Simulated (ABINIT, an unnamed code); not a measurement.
# Calculated records

```json
{"subject": "PbO (F-43m): zone-centre phonons", "lattice_ang": [[0.0, 2.7577, 2.7577], [2.7577, 0.0, 2.7577], [2.7577, 2.7577, 0.0]], "atoms": [["Pb", 0.0, 0.0, 0.0], ["O", 0.25, 0.25, 0.25]], "method": "DFT LDA, scalar-relativistic, plane waves, PseudoDojo norm-conserving pseudopotentials", "program": "ABINIT 10.8.3", "settings_of_one_run": "cutoff 36 Ha, 12×12×12 k-mesh, nonlocal form spherical harmonics, Gaussian occupations, smearing width 0.001 Ha, q point (0, 0, 0), tolvrs 1.00e-10", "notes": "The structure was built from a prototype and need not be the compound’s stable phase. A gap of 0.23 eV stands on the final mesh although smearing was kept, so ε∞, Born charges and the LO-TO term are missing. These are harmonic frequencies at zero temperature: anharmonic shifts and linewidths and thermal expansion are left out. Spin-orbit coupling is left out, which can matter for the heavy elements here.", "results": {"space_group_after_relaxation": "F-43m", "volume_per_atom": "21.0 Å³", "gap_on_the_k_mesh": "0.229 eV", "highest_optical_zone_centre_mode_no_lo_to_term": "269.1 cm⁻¹", "imaginary_optical_modes_at_the_zone_centre_no_q_mesh_in_this_session": "none"}}
```

Measured cost of this study's runs, whether or not they are used above (LDA, PbO, 2 atoms), on shared hosts:

| program | run | k-mesh | cutoff | hardware | runs | wall time |
| --- | --- | --- | --- | --- | --- | --- |
| unnamed code | SCF | 6×6×6 | 979.6 eV | 4 threads of AMD EPYC 9R45 (Zen 5) | 1 | 0.29 s |
| unnamed code | cell relaxation | 10×10×10 | 979.6 eV | 4 threads of AMD EPYC 9R45 (Zen 5) | 1 | 4.8 s |

Each time is that of one step. Some steps read the files of earlier runs, which need not all be listed here.

[Host names and launcher messages were left out of these logs when they were recorded.]

[Logs are printed without paths, hosts, clocks, repeated set-up lines and the standing remarks that a program may print on its own settings, such as how far it seeks lower states.]

[Hosts, paths, dates, database ids (printed as entryN), source tags and the programs' standing remarks are cut or masked in the printed files.]
